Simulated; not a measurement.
# AgCl/KF: band offsets and transmission through a thin layer, part 4 of 5

Wanted: offsets, T(E) and decay with thickness for AgCl/KF. The lead is AgCl rock salt(001) and the layer set into it KF rock salt(001), on a common net of side 3.833 Å (-3.4 % and +0.0 % against typed lattice constants near PBE's). Layer spacings come from each crystal relaxed along the normal on that net, and the joins take the mean spacing. The first steps treat the bulk crystals alone.

PBE DFT, plane waves, PAW files (the session's first sound run).

So far, slowest decay in the lead, at its filling level (Å⁻¹): step 6 (transmission through the layer, stack AgCl 7 / KF 1 …) 0.144.

## Step 10: Transmission through the layer, stack AgCl 7 / KF 5, barrier thickness 13.67 Å

Level of this step: PBE DFT, plane waves, PAW files; ballistic transmission by layer matching, the first crystal as both leads.

System of this step: AgCl (7) / KF (5). The cell holds 24 atoms: 7 Cl, 7 Ag, 5 F and 5 K. Its edges and angles: a = 3.833 Å, b = 3.833 Å, c = 34.281 Å, α = 90.0°, β = 90.0°, γ = 90.0°. Regions: 0: AgCl, 14 atoms (7 Cl and 7 Ag); 1: KF, 10 atoms (5 F and 5 K). The structure's axis is c.

A thicker layer on the same net, with the same lead.

Contents of input.yaml:

```yaml
crystal:
  lattice:
    - [3.833, 0.0, 0.0]
    - [0.0, 3.833, 0.0]
    - [0.0, 0.0, 34.2809858098]
  atoms:
    - { symbol: Cl, position: [0.0, 0.0, 0.0] }
    - { symbol: Ag, position: [0.5, 0.5, 0.0] }
    - { symbol: Cl, position: [0.5, 0.5, 0.0863959853] }
    - { symbol: Ag, position: [0.0, 0.0, 0.0863959853] }
    - { symbol: Cl, position: [0.0, 0.0, 0.1727919707] }
    - { symbol: Ag, position: [0.5, 0.5, 0.1727919707] }
    - { symbol: Cl, position: [0.5, 0.5, 0.259187956] }
    - { symbol: Ag, position: [0.0, 0.0, 0.259187956] }
    - { symbol: Cl, position: [0.0, 0.0, 0.3455839414] }
    - { symbol: Ag, position: [0.5, 0.5, 0.3455839414] }
    - { symbol: Cl, position: [0.5, 0.5, 0.4319799267] }
    - { symbol: Ag, position: [0.0, 0.0, 0.4319799267] }
    - { symbol: Cl, position: [0.0, 0.0, 0.5183759121] }
    - { symbol: Ag, position: [0.5, 0.5, 0.5183759121] }
    - { symbol: F, position: [0.5, 0.5, 0.601096715] }
    - { symbol: K, position: [0.0, 0.0, 0.601096715] }
    - { symbol: F, position: [0.0, 0.0, 0.6801423355] }
    - { symbol: K, position: [0.5, 0.5, 0.6801423355] }
    - { symbol: F, position: [0.5, 0.5, 0.759187956] }
    - { symbol: K, position: [0.0, 0.0, 0.759187956] }
    - { symbol: F, position: [0.0, 0.0, 0.8382335765] }
    - { symbol: K, position: [0.5, 0.5, 0.8382335765] }
    - { symbol: F, position: [0.5, 0.5, 0.9172791971] }
    - { symbol: K, position: [0.0, 0.0, 0.9172791971] }
kpoints:
  mp_grid: { grid: [6, 6, 1] }
scf:
  occupations: { method: fermi_dirac, width: 0.02585 }
  max_iter: 120
hamiltonian:
  xc: pbe
output:
  eigenvalues: true
  dos: { projected: true, e_range: [-5, 7], de: 0.05 }
  transmission:
    leads: [[6, 8]]
    kpoints: [[0.0, 0.0], [0.0, 0.5]]
    e_range: [-1.84, 2.36]
    de: 0.05
  write_potential: true
  write_density: true
  volumetric_format: npy
checkpoint:
  write: b5.run
  compress: false
  write_wavefunctions: false
```

The run is started by

```bash
$ dft run input.yaml --threads 4 --pin off --max-ram 8192MiB --backend cpu --events-out ev --progress --plain --runs-dir out
```

Numbers of over 12 decimals in the logs are rounded to 6 here.

Output:

```text
[...]
Crystal: 24 atoms, lattice volume = 503.652 Å³
Basis set: ecut = 420 eV, 9843 PW (Γ)
Bands: 158, of which v1, the nominal top of the filled ones, is band 131 counted from 1 (130 counted from 0)
Symmetry: 16 space group operations
[...]
k-points: 10 of 36
[...]
k-point 9: bands = [... 127 lower, 4.2619, 4.3664, 4.4265, 4.4530, 8.2799, 8.3642, 8.4962, 8.7591, ... 23 higher]
--- Transmission ---
  basis      : 137 plane waves across, 45 finite elements along
  points     : 2, as listed
[...]
channels       : 0.000000e0 a spin
[...]
slowest decay  : 0.1365 /Å at (0.0000, 0.0000)
  junction   : crystal 0 to crystal 0, 10.37 to 41.69 Å
    transmission   : 0.000000e0 a spin
[...]
[key lines of the parts left out:]
SCF converged after 9 iterations
Free energy (F): -72439.837852 eV
Fermi energy:    6.529097 eV
```

Elapsed: 32 s, on 4 threads of Arm Neoverse V1, shared host; peak memory 1.9 GiB.

One spin. Table of transmission, mean over the listed wavevectors by energy, zero at the Fermi level:

energy (eV), transmission, mean over the listed wavevectors and a bar:
```
    -1.84    0.00008 ##############################
    -1.69    0.00005 ##################
    -1.54    0.00003 ###########
    -1.39    0.00002 ######
    -1.24    0.00001 ###
    -1.14    0.00000 #
    -0.99    0.00000 
    -0.84    0.00000 
    -0.69    0.00000 
    -0.54    0.00000 
    -0.39    0.00000 
    -0.24    0.00000 
    -0.09    0.00000 
     0.01    0.00000 
     0.06    0.00000 
     0.21    0.00000 
     0.31    0.00000 #
     0.46    0.00000 ##
     0.61    0.00001 ###
     0.76    0.00001 ###
     0.91    0.00001 ####
     1.06    0.00001 #####
     1.21    0.00002 ######
     1.36    0.00002 #######
     1.51    0.00002 #######
     1.66    0.00002 ########
     1.76    0.00002 #######
     1.91    0.00001 ####
     2.06    0.00001 ###
     2.21    0.00000 ##
     2.36    0.00000
```

At the listed wavevectors the lead's channels close after -0.44 eV and open again at +0.26 eV (grid energies). At +0.46 eV, 0.2 eV over the upper of these grid energies, the mean transmission is 4.6e-6, and at -0.64 eV it is 0. In the worse lead the potential repeats within 0.6 meV, which the program lets pass.

## Step 11: Comparing the runs

Times are for 4 threads of Arm Neoverse V1, shared host. Results by setting:

```
no.  barrier thickness (Å)  potential step in the lower lead (meV)  time  memory (GiB)
  1                   2.84                                     0.6  15 s           1.1
  2                   5.55                                     0.6  21 s           1.4
  3                   8.26                                     0.7  22 s           1.5
  4                  10.96                                     0.6  29 s           1.8
  5                  13.67                                     0.6  32 s           1.9
```

The runs together. The transmission, mean over the listed wavevectors by energy, zero at the Fermi level:

```
energy (eV)    2.84     5.55     8.26   10.96   13.67
     -1.790   0.474   0.0393  0.00782  3.7e-4  7.1e-5
     -1.590   0.462   0.0295  0.00585  1.9e-4  3.7e-5
     -1.390   0.430   0.0202  0.00370  9.6e-5  1.7e-5
     -1.190   0.348   0.0102  0.00162  3.7e-5  6.0e-6
     -0.990  0.0369        0        0       0       0
     -0.790       0        0        0       0       0
     -0.590       0        0        0       0       0
     -0.390       0        0        0       0       0
     -0.190       0        0        0       0       0
      0.010       0        0        0       0       0
      0.210       0        0        0       0       0
      0.410   0.123  0.00763   6.6e-4  4.7e-5  3.7e-6
      0.610   0.213   0.0143  0.00130  9.1e-5  7.3e-6
      0.810   0.267   0.0188  0.00183  1.3e-4  1.1e-5
      1.010   0.303   0.0213  0.00228  1.6e-4  1.4e-5
      1.160   0.325   0.0219  0.00256  1.8e-4  1.6e-5
      1.210   0.331   0.0219  0.00265  1.8e-4  1.7e-5
      1.410   0.355   0.0202  0.00290  2.0e-4  2.0e-5
      1.510   0.368   0.0183  0.00296  2.0e-4  2.1e-5
      1.560   0.374   0.0171  0.00297  2.0e-4  2.1e-5
      1.610   0.382   0.0156  0.00297  1.9e-4  2.1e-5
      1.810   0.421  0.00559  0.00189  1.0e-4  1.4e-5
      2.010   0.284  0.00445   9.6e-4  6.6e-5  8.6e-6
      2.210   0.145  0.00200   3.7e-4  3.1e-5  4.2e-6
```

## Step 12: Band offsets

This step: Band offsets by the line-up of averaged potentials, PBE DFT, plane waves, PAW files.

The middles of both crystals in the thickest stack are taken as bulk-like. The averaged potential there ties each bulk run's band edges to one scale.

Contents of align.yaml:

```yaml
offset:
  left: { bulk: { run: AgCl.run }, window: [6.601, 12.524], period: 2.9617 }
  right: { bulk: { run: KF.run }, window: [24.487, 29.045], period: 2.7098 }
  interface: { run: b5.run, axis: 3 }
```

The run is started by

```bash
$ dft align-bands align.yaml -- --threads 4 --pin off
```

Output:

```text
valence offset -1.895 eV, conduction offset +3.388 eV (right less left)
  left: levels by pbe on the potential of pbe; from 6.60 to 12.52 Å its average varies by 0.0004 eV and climbs by +0.0002; the bulk's density to 0.00 %
  right: levels by pbe on the potential of pbe; from 24.49 to 29.05 Å its average varies by 0.0014 eV and climbs by +0.0013; the bulk's density to 0.00 %
  line-up +1.8132 eV
```

Run time: 0.08 s. Hardware: 4 threads.

This step gave:

| Quantity | Value |
| --- | --- |
| valence-band offset | -1.895 eV |
| conduction-band offset | 3.388 eV |
| line-up of the mean potentials | 1.813 eV |
| climb of the potential across the left window | 2.25e-4 eV |
| climb of the potential across the right window | 0.001339 eV |

The valence offset is -1.90 eV. Inside the windows the averaged potential varies by 0.0014 eV at most, within the program's limit of 0.03 eV. By hand: the valence edge lies +2.170 eV from the mean potential in the first crystal and -1.538 eV in the second, and the means differ by +1.813 eV across the join, so the offset is (-1.538) − (+2.170) + (+1.813) = -1.895 eV.

## Step 13: The alignment as a diagram

This step: Band alignment, PBE DFT, plane waves, PAW files.

No new run: the edges on one scale.

Band alignment, in eV, zero at the valence edge of the left side:

```
            conduction bottom  valence top
AgCl (PBE)               0.68         0.00
  KF (PBE)               4.07        -1.90
```

## Step 14: Relaxing the interfaces

This step: PBE DFT, plane waves, PAW files.

System of this step: AgCl (7) / KF (2). The cell holds 18 atoms: 7 Cl, 7 Ag, 2 F and 2 K. Its edges and angles: a = 3.833 Å, b = 3.833 Å, c = 26.292 Å, α = 85.8°, β = 85.8°, γ = 90.0°. Regions: 0: AgCl, 14 atoms (7 Cl and 7 Ag); 1: KF, 4 atoms (2 F and 2 K). The structure's axis is c.

The stack is relaxed at a fixed cell, since the spacings at the joins were only estimated. The total length stays as laid. The atoms in the middle of the lead are held.

Contents of input.yaml:

```yaml
crystal:
  lattice:
    - [3.833, 0.0, 0.0]
    - [0.0, 3.833, 0.0]
    - [1.9165, 1.9165, 26.1517004237]
  atoms:
    - { symbol: Cl, position: [0.0, 0.0, 0.0] }
    - { symbol: Ag, position: [0.5, 0.5, 0.0] }
    - { symbol: Cl, position: [0.4433738629, 0.4433738629, 0.1132522742] }
    - { symbol: Ag, position: [-0.0566261371, -0.0566261371, 0.1132522742] }
    - { symbol: Cl, position: [-0.1132522742, -0.1132522742, 0.2265045484] }
    - { symbol: Ag, position: [0.3867477258, 0.3867477258, 0.2265045484] }
    - { symbol: Cl, position: [0.3301215887, 0.3301215887, 0.3397568226] }
    - { symbol: Ag, position: [-0.1698784113, -0.1698784113, 0.3397568226] }
    - { symbol: Cl, position: [-0.2265045484, -0.2265045484, 0.4530090969] }
    - { symbol: Ag, position: [0.2734954516, 0.2734954516, 0.4530090969] }
    - { symbol: Cl, position: [0.2168693145, 0.2168693145, 0.5662613711] }
    - { symbol: Ag, position: [-0.2831306855, -0.2831306855, 0.5662613711] }
    - { symbol: Cl, position: [-0.3397568226, -0.3397568226, 0.6795136453] }
    - { symbol: Ag, position: [0.1602431774, 0.1602431774, 0.6795136453] }
    - { symbol: F, position: [0.1060258487, 0.1060258487, 0.7879483025] }
    - { symbol: K, position: [-0.3939741513, -0.3939741513, 0.7879483025] }
    - { symbol: F, position: [-0.4457826714, -0.4457826714, 0.8915653428] }
    - { symbol: K, position: [0.0542173286, 0.0542173286, 0.8915653428] }
kpoints:
  mp_grid: { grid: [6, 6, 1] }
scf:
  occupations: { method: fixed }
  max_iter: 120
hamiltonian:
  xc: pbe
output:
  eigenvalues: false
  forces: true
relax:
  f_tol: 0.03
  max_steps: 40
  constraints: [{ sites: [2, 3, 4, 5, 6, 7, 8, 9, 10, 11] }]
```

The run is started by

```bash
$ dft run input.yaml --threads 4 --pin off --max-ram 8192MiB --backend cpu --events-out ev --progress --plain --runs-dir out
```

Output:

```text
[...]
settings of this run that can trade accuracy for cost: output.eigenvalues: false. Do not mix this run's numbers with those of runs without the same settings; the input reference describes each key
[...]
Crystal: 18 atoms, lattice volume = 384.218 Å³
Basis set: ecut = 420 eV, 7531 PW (Γ), exchange–correlation on 54×54×360 points (8 copies of the dense FFT grid, shifted against one another)
Bands: 129, of which v1, the nominal top of the filled ones, is band 107 counted from 1 (106 counted from 0)
Symmetry: 4 space group operations
k-points: 13 of 36
[...]
SCF iter   1: F=—  HF=-65393.424160 eV  |F-HF|=—  |Δ(HF+E_count)|=         —  Δρ=8.11e-4  dr2=1.03e-2  ethr=1.77e-3  ⟨swp⟩=4.8  Hψ=4726  notcnv=0  defer=245
[...]
SCF iter   6: F=-65393.428767 eV  HF=-65393.428771 eV  |F-HF|=3.76e-6  |Δ(HF+E_count)|=   3.74e-6  Δρ=4.73e-5  dr2=7.25e-6  ethr=1.05e-8  ⟨swp⟩=4.0  Hψ=4479  notcnv=0
SCF 1 converged in 6 iterations: F = -65393.428767 eV  dr2 = 7.25e-6
[...]
relax step   1: F+E_penalty+E_count = -65393.42876715 eV  Δ(F+E_penalty+E_count) = +0.000e0 eV  max|allowed force component| = 6.128e-1 eV/Å  Δτ_max = 0.0000 Å  (6 SCF iters, dr2 threshold 2.25e-5 eV, accepted)
[...]
SCF iter   7: F=-65393.409500 eV  HF=-65393.409502 eV  |F-HF|=2.02e-6  |Δ(HF+E_count)|=   1.91e-5  Δρ=5.50e-5  dr2=1.41e-5  ethr=1.10e-8  ⟨swp⟩=4.0  Hψ=5284  notcnv=0
SCF 2 converged in 7 iterations: F = -65393.409500 eV  dr2 = 1.41e-5
[...]
relax step   2: F+E_penalty+E_count = -65393.40949964 eV  Δ(F+E_penalty+E_count) = +1.927e-2 eV  max|allowed force component| = 6.458e-1 eV/Å  Δτ_max = 0.1946 Å  (7 SCF iters, dr2 threshold 2.35e-5 eV, rejected (line search))
SCF iter   1: F=—  HF=-65393.793799 eV  |F-HF|=—  |Δ(HF+E_count)|=         —  Δρ=1.18e-2  dr2=6.96e-1  ethr=2.30e-3  ⟨swp⟩=4.7  Hψ=3592  notcnv=0  defer=197
[...]
SCF iter   9: F=-65393.532065 eV  HF=-65393.532065 eV  |F-HF|=2.66e-8  |Δ(HF+E_count)|=   9.53e-7  Δρ=3.01e-6  dr2=7.23e-8  ethr=4.67e-11  ⟨swp⟩=3.0  Hψ=5971  notcnv=0
SCF 3 converged in 9 iterations: F = -65393.532065 eV  dr2 = 7.23e-8
relax step   3: F+E_penalty+E_count = -65393.53206525 eV  Δ(F+E_penalty+E_count) = -1.033e-1 eV  max|allowed force component| = 1.569e-1 eV/Å  Δτ_max = 0.0968 Å  (9 SCF iters, accepted)
[...]
relax step   4: F+E_penalty+E_count = -65393.53875114 eV  Δ(F+E_penalty+E_count) = -6.686e-3 eV  max|allowed force component| = 1.138e-2 eV/Å  Δτ_max = 0.0251 Å  (6 SCF iters, dr2 threshold 1.54e-6 eV, accepted)
[...]
SCF iter   4: F=-65393.538752 eV  HF=-65393.538752 eV  |F-HF|=1.53e-8  |Δ(HF+E_count)|=   9.15e-8  Δρ=2.47e-6  dr2=1.87e-8  ethr=4.67e-11  ⟨swp⟩=4.0  Hψ=4546  notcnv=0
SCF 5 converged in 4 iterations: F = -65393.538752 eV  dr2 = 1.87e-8
relax step   5: F+E_penalty+E_count = -65393.53875152 eV  Δ(F+E_penalty+E_count) = -3.883e-7 eV  max|allowed force component| = 1.148e-2 eV/Å  Δτ_max = 0.0000 Å  (4 SCF iters, accepted)
SCF converged after 4 iterations
Free energy (F): -65393.538752 eV
[...]
Internal energy: -65393.538752 eV  (E = F + TS)
E sigma→0 (E₀):  -65393.538752 eV
Fermi energy:    7.264312 eV
[...]
--- Forces (eV/Å), atoms counted from 1 ---
  atom   1  Cl    -0.00000045    -0.00000045    -0.00255009
  atom   2  Ag    -0.00000082    -0.00000082     0.00753445
  atom   3  Cl     0.00000052     0.00000052     0.00204017
  atom   4  Ag     0.00000133     0.00000133     0.10981859
  atom   5  Cl    -0.00000069    -0.00000069    -0.00040099
  atom   6  Ag    -0.00000057    -0.00000057    -0.00093069
  atom   7  Cl    -0.00000000    -0.00000000     0.00000000
  atom   8  Ag    -0.00000000    -0.00000000     0.00000000
  atom   9  Cl     0.00000069     0.00000069     0.00040099
  atom  10  Ag     0.00000057     0.00000057     0.00093069
  atom  11  Cl    -0.00000052    -0.00000052    -0.00204017
  atom  12  Ag    -0.00000133    -0.00000133    -0.10981859
  atom  13  Cl     0.00000045     0.00000045     0.00255009
  atom  14  Ag     0.00000082     0.00000082    -0.00753445
  atom  15  F     -0.00000001    -0.00000001     0.01147725
  atom  16  K      0.00000011     0.00000011    -0.00255047
  atom  17  F      0.00000001     0.00000001    -0.01147725
  atom  18  K     -0.00000011    -0.00000011     0.00255047
  max |Σ_I F_I| component: 7.81e-18 eV/Å
--- Relaxed structure (5 steps of the walk, 4 accepted, 0 SCFs on fresh bases) ---
  F+E_penalty+E_count = -65393.53875152 eV   max|allowed force component| = 1.148e-2 eV/Å
  atoms:
    - { symbol: Cl, position: [-0.0023021, -0.0023021, 0.00460342] }
    - { symbol: Ag, position: [0.500709, 0.500709, -0.00141787] }
    - { symbol: Cl, position: [0.443374, 0.443374, 0.113252] }
    - { symbol: Ag, position: [-0.056626, -0.056626, 0.113252] }
    - { symbol: Cl, position: [-0.113252, -0.113252, 0.226505] }
    - { symbol: Ag, position: [0.386748, 0.386748, 0.226505] }
    - { symbol: Cl, position: [0.330122, 0.330122, 0.339757] }
    - { symbol: Ag, position: [-0.169878, -0.169878, 0.339757] }
    - { symbol: Cl, position: [-0.226505, -0.226505, 0.453009] }
    - { symbol: Ag, position: [0.273495, 0.273495, 0.453009] }
    - { symbol: Cl, position: [0.216869, 0.216869, 0.566261] }
    - { symbol: Ag, position: [-0.283131, -0.283131, 0.566261] }
    - { symbol: Cl, position: [-0.337455, -0.337455, 0.674910] }
    - { symbol: Ag, position: [0.159535, 0.159535, 0.680932] }
    - { symbol: F, position: [0.106347, 0.106347, 0.787305] }
    - { symbol: K, position: [-0.395163, -0.395163, 0.790326] }
    - { symbol: F, position: [-0.446104, -0.446104, 0.892209] }
    - { symbol: K, position: [0.055406, 0.055406, 0.889188] }
[...]
```

The job ended after 42 s (4 threads; peak memory 1.4 GiB).

The steps of the relaxation:

```csv
step,energy less that of the first step (eV),largest force component (eV/Å)
1,0.0000,0.6128
2,0.0193,0.6458
3,-0.1033,0.1569
4,-0.1100,0.0114
5,-0.1100,0.0115
```

Relaxation step 2 was tried and not accepted.

The atoms that moved most (Å):

```
atom     dx     dy      dz  length
Cl13  0.000  0.000  -0.120   0.120
 Cl1  0.000  0.000   0.120   0.120
 K18  0.000  0.000  -0.062   0.062
 K16  0.000  0.000   0.062   0.062
 Ag2  0.000  0.000  -0.037   0.037
Ag14  0.000  0.000   0.037   0.037
 F15  0.000  0.000  -0.017   0.017
 F17  0.000  0.000   0.017   0.017
```

Final coordinates:

```cif
data_structure
_symmetry_space_group_name_H-M 'P 1'
_symmetry_Int_Tables_number 1
_cell_length_a 3.8330
_cell_length_b 3.8330
_cell_length_c 26.2918
_cell_angle_alpha 85.820
_cell_angle_beta 85.820
_cell_angle_gamma 90.000
_cell_volume 384.22
loop_
_atom_site_label
_atom_site_type_symbol
_atom_site_fract_x
_atom_site_fract_y
_atom_site_fract_z
_atom_site_occupancy
Cl1 Cl 0.99770 0.99770 0.00460 1
Ag2 Ag 0.50071 0.50071 0.99858 1
Cl3 Cl 0.44337 0.44337 0.11325 1
Ag4 Ag 0.94337 0.94337 0.11325 1
Cl5 Cl 0.88675 0.88675 0.22650 1
Ag6 Ag 0.38675 0.38675 0.22650 1
Cl7 Cl 0.33012 0.33012 0.33976 1
Ag8 Ag 0.83012 0.83012 0.33976 1
Cl9 Cl 0.77350 0.77350 0.45301 1
Ag10 Ag 0.27350 0.27350 0.45301 1
Cl11 Cl 0.21687 0.21687 0.56626 1
Ag12 Ag 0.71687 0.71687 0.56626 1
Cl13 Cl 0.66255 0.66255 0.67491 1
Ag14 Ag 0.15953 0.15953 0.68093 1
F15 F 0.10635 0.10635 0.78730 1
K16 K 0.60484 0.60484 0.79033 1
F17 F 0.55390 0.55390 0.89221 1
K18 K 0.05541 0.05541 0.88919 1
```

This step gave:

```
free energy  : -65393.5388 eV
Fermi energy : 7.264 eV
```

The largest force component on a free atom ends at 0.011 eV/Å.

[end of part 4 of 5]

[Logs are printed without paths, hosts, clocks, repeated set-up lines and the standing remarks that a program may print on its own settings, such as how far it seeks lower states.]

[Hosts, paths, dates, database ids (printed as entryN), source tags and the programs' standing remarks are cut or masked in the printed files.]
